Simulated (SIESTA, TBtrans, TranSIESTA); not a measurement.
# 1,3-propanediamine between two Cu chains: electron transport

Wanted: T(E) and the current-voltage curve of 1,3-propanediamine between two Cu chains. The current runs along the third cell vector; the first and last atoms are layers of the leads.

Method: PBEsol, numerical atomic orbitals (SZP), PseudoDojo norm-conserving files converted to PSML; Green functions with half-infinite leads, in the first sound run; inputs show where later runs differ, in SIESTA 5.4.2, TranSIESTA 5.4.2 and TBtrans 5.4.2.

In doubt: a PseudoDojo file used here is known to give poor structures and forces, which bears on pressures, cells, forces and phonons.

**1. Starting point**

The cell holds 27 atoms: 12 Cu, 10 H, 2 N and 3 C. Its edges and angles: a = 9.435 Å, b = 9.000 Å, c = 33.863 Å, α = 90.0°, β = 90.0°, γ = 90.0°. Regions: left electrode layer, 4 atoms (4 Cu); scattering region, 19 atoms (4 Cu, 10 H, 2 N and 3 C); right electrode layer, 4 atoms (4 Cu). Vacuum lies along a and b. The structure's axis is c.

As a file:

```cif
data_structure
_symmetry_space_group_name_H-M 'P 1'
_symmetry_Int_Tables_number 1
_cell_length_a 9.4353
_cell_length_b 9.0000
_cell_length_c 33.8632
_cell_angle_alpha 90.000
_cell_angle_beta 90.000
_cell_angle_gamma 90.000
_cell_volume 2875.58
loop_
_atom_site_label
_atom_site_type_symbol
_atom_site_fract_x
_atom_site_fract_y
_atom_site_fract_z
_atom_site_occupancy
Cu1 Cu 0.50000 0.50000 0.03396 1
Cu2 Cu 0.50000 0.50000 0.10188 1
Cu3 Cu 0.50000 0.50000 0.16980 1
Cu4 Cu 0.50000 0.50000 0.23772 1
Cu5 Cu 0.50000 0.50000 0.30564 1
Cu6 Cu 0.50000 0.50000 0.37356 1
H7 H 0.35379 0.40954 0.42712 1
H8 H 0.35378 0.59046 0.42712 1
N9 N 0.41881 0.50000 0.42716 1
H10 H 0.57436 0.40197 0.46246 1
H11 H 0.57435 0.59803 0.46246 1
C12 C 0.50555 0.50000 0.46284 1
H13 H 0.34445 0.40188 0.50000 1
H14 H 0.34445 0.59811 0.50000 1
C15 C 0.41356 0.50000 0.50000 1
C16 C 0.50555 0.50000 0.53716 1
H17 H 0.57436 0.59803 0.53754 1
H18 H 0.57436 0.40197 0.53754 1
N19 N 0.41881 0.50000 0.57284 1
H20 H 0.35378 0.59046 0.57288 1
H21 H 0.35378 0.40954 0.57288 1
Cu22 Cu 0.50000 0.50000 0.62644 1
Cu23 Cu 0.50000 0.50000 0.69436 1
Cu24 Cu 0.50000 0.50000 0.76228 1
Cu25 Cu 0.50000 0.50000 0.83020 1
Cu26 Cu 0.50000 0.50000 0.89812 1
Cu27 Cu 0.50000 0.50000 0.96604 1
```

**2. One principal layer of the lead**

First the electrode alone: a periodic run of one principal layer, saved for the self-energies. Its Fermi level is the reference for all that follows.

Contents of ELEC.fdf:

```
SystemLabel ELEC
NumberOfAtoms 4
NumberOfSpecies 4
%block ChemicalSpeciesLabel
  1 29 Cu
  2 1 H
  3 7 N
  4 6 C
%endblock ChemicalSpeciesLabel
LatticeConstant 1.0 Ang
%block LatticeVectors
  9.435306 0.000000 0.000000
  0.000000 9.000000 0.000000
  0.000000 0.000000 9.200000
%endblock LatticeVectors
AtomicCoordinatesFormat Ang
%block AtomicCoordinatesAndAtomicSpecies
  4.717653 4.500000 1.150000 1
  4.717653 4.500000 3.450000 1
  4.717653 4.500000 5.750000 1
  4.717653 4.500000 8.050000 1
%endblock AtomicCoordinatesAndAtomicSpecies
XC.Functional GGA
XC.Authors PBEsol
PAO.BasisSize SZP
PAO.EnergyShift 0.01 Ry
PAO.SplitNorm 0.15
Mesh.Cutoff 300 Ry
ElectronicTemperature 300 K
Spin non-polarized
MaxSCFIterations 200
SCF.MustConverge true
SCF.DM.Tolerance 0.0001
SCF.H.Tolerance 0.001 eV
SCF.Mixer.Method Pulay
SCF.Mixer.Weight 0.1
SCF.Mixer.History 10
WriteMullikenPop 1
%block kgrid.MonkhorstPack
  1 0 0 0.0
  0 1 0 0.0
  0 0 34 0.0
%endblock kgrid.MonkhorstPack
Diag.ParallelOverK true
TS.HS.Save true
TS.DE.Save true
```

Started as:

```sh
$ OMP_NUM_THREADS=1 mpirun -n 2 siesta ELEC.fdf > main.lead.out
```

The log of the run:

```text
[set-up: chosen lines alone; mixer, timer, moment and ruler lines and repeats of a warning are left out throughout]
                           *  WELCOME TO SIESTA  *
reinit: Reading from file ELEC.fdf
reinit: System Label: ELEC
Semicore shell(s) with  8 electrons included in the valence for Cu
%block PAO.Basis                 # Define Basis set
# WARNING: This information might be incomplete!
Cu                    5                    # Species label, number of l-shells
 n=3   0   1                         # n, l, Nzeta
   2.152
   1.000
 n=4   0   1                         # n, l, Nzeta
   6.254
   1.000
 n=3   1   1                         # n, l, Nzeta
   2.388
   1.000
 n=4   1   1                         # n, l, Nzeta
   6.254
   1.000
 n=3   2   1                         # n, l, Nzeta
   4.057
   1.000
H                     1                    # Species label, number of l-shells
 n=1   0   1 P   1                   # n, l, Nzeta, Polarization, NzetaPol
   5.254
   1.000
N                     2                    # Species label, number of l-shells
 n=2   0   1                         # n, l, Nzeta
   3.944
   1.000
 n=2   1   1 P   1                   # n, l, Nzeta, Polarization, NzetaPol
   4.772
   1.000
C                     2                    # Species label, number of l-shells
 n=2   0   1                         # n, l, Nzeta
   4.484
   1.000
 n=2   1   1 P   1                   # n, l, Nzeta, Polarization, NzetaPol
   5.414
   1.000
%endblock PAO.Basis
siesta: System type = chain
initatomlists: Number of atoms, orbitals, and projectors:      4    52    72
redata: Spin configuration                          = none
redata: Mesh Cutoff                                 =   300.0000 Ry
redata: Max. number of SCF Iter                     =      200
Total number of electrons:    76.000000
siesta: k-grid: Number of k-points = 18
Attempting to read DM from file... Failed...
InitMesh: MESH = 100 x 96 x 96 = 921600
InitMesh: Mesh cutoff (required, used) =   300.000   300.932 Ry
[...]
iscf     Eharris(eV)        E_KS(eV)     FreeEng(eV)     dDmax    Ef(eV) dHmax(eV)
   scf:    1   -20079.002946   -20431.571983   -20431.651585  1.022026  2.163034 52.572183
   scf:    2   -20659.343782   -20594.744995   -20594.782280  0.653497 -1.413231  9.874272
   scf:    3   -20601.768514   -20598.840618   -20598.881749  0.110247 -2.277851  4.664535
   scf:    4   -20598.421930   -20599.614994   -20599.626188  0.157518 -3.553724  2.447316
   scf:    5   -20599.843698   -20599.734464   -20599.751857  0.012125 -3.419965  1.962197
   scf:    6   -20599.963912   -20599.936764   -20599.968746  0.050387 -3.001350  0.086631
   scf:    7   -20599.931721   -20599.934514   -20599.966925  0.003033 -2.979027  0.200400
   scf:    8   -20599.938029   -20599.937377   -20599.969117  0.007120 -3.025196  0.030067
mix: Pulay -- inversion failed, > SVD [rank/size] 5 / 7
   scf:    9   -20599.937182   -20599.937307   -20599.969169  0.001101 -3.018110  0.006492
   scf:   10   -20599.937317   -20599.937312   -20599.969169  0.000045 -3.018146  0.006441
   scf:   11   -20599.937326   -20599.937319   -20599.969169  0.000035 -3.018305  0.005756
   scf:   12   -20599.937443   -20599.937389   -20599.969158  0.000556 -3.022323  0.014843
   scf:   13   -20599.937342   -20599.937367   -20599.969168  0.000236 -3.020722  0.006712
   scf:   14   -20599.937343   -20599.937356   -20599.969171  0.000224 -3.019515  0.000324
   scf:   15   -20599.937357   -20599.937356   -20599.969171  0.000012 -3.019501  0.000303
SCF Convergence by DM+H criterion
max |DM_out - DM_in|         :     0.0000123084
max |H_out - H_in|      (eV) :     0.0003034534
SCF cycle converged after 15 iterations
[...]
siesta: E_KS(eV) =           -20599.9374
[...]
Max    0.000000    constrained
[...]
siesta: Final energy (eV):
siesta:  Band Struct. =   -2767.367303
siesta:       Kinetic =    9538.240290
siesta:       Hartree =   17671.891053
siesta:         Edftu =       0.000000
siesta:       Eso     =       0.000000
siesta:    Ext. field =       0.000000
siesta:         Exch. =   -2385.226400
siesta:         Corr. =    -134.977467
siesta:     Bulk bias =       0.000000
siesta:   Exch.-corr. =   -2520.203867
siesta:  Ion-electron =  -45032.574468
siesta:       Ion-ion =    -257.290365
siesta:       Ekinion =       0.000000
siesta: D3 dispersion =       0.000000
siesta:         Total =  -20599.937356
siesta:         Fermi =      -3.019501
[...]
WARNING: BASIS_ENTHALPY and BASIS_HARRIS_ENTHALPY files are deprecated. They will be removed in future releases.
[...]
Mulliken Atomic Populations:
Atom #   charge [q] valence [e]  Species
     1    -0.000000   19.000000  Cu
     2     0.000000   19.000000  Cu
     3    -0.000000   19.000000  Cu
     4     0.000000   19.000000  Cu
--------------------
 Total     0.000000
[...]
Job completed
Job completed
```

The job ended after 6.1 s (2 MPI ranks of Arm Neoverse V2, shared host; peak memory 0.44 GiB).

This step gave:

| Property | Result |
| --- | --- |
| free energy | -20599.9692 eV |
| Fermi energy | -3.020 eV |
| orbitals | 52 |
| largest coupling past the next principal layer | 0 eV |

SIESTA lists orbital radii in bohr. The longest on the lead's atoms, 6.25 bohr, is 3.31 Å, so two such orbitals overlap up to 6.62 Å; the nearest atoms of layers two apart are 11.50 Å apart. The projectors of the pseudopotentials let the Hamiltonian reach a little farther than the overlap.

The open system couples each principal layer to its neighbours alone. The stored Hamiltonian has no element past the next layer.

(Part 1 of 5 ends here.)

[Logs are printed without paths, hosts, clocks, repeated set-up lines and the standing remarks that a program may print on its own settings, such as how far it seeks lower states.]

[Hosts, paths, dates, database ids (printed as entryN), source tags and the programs' standing remarks are cut or masked in the printed files.]

[The hand estimate by Mott's formula is printed only where it lies within 25 % of the full integral.]
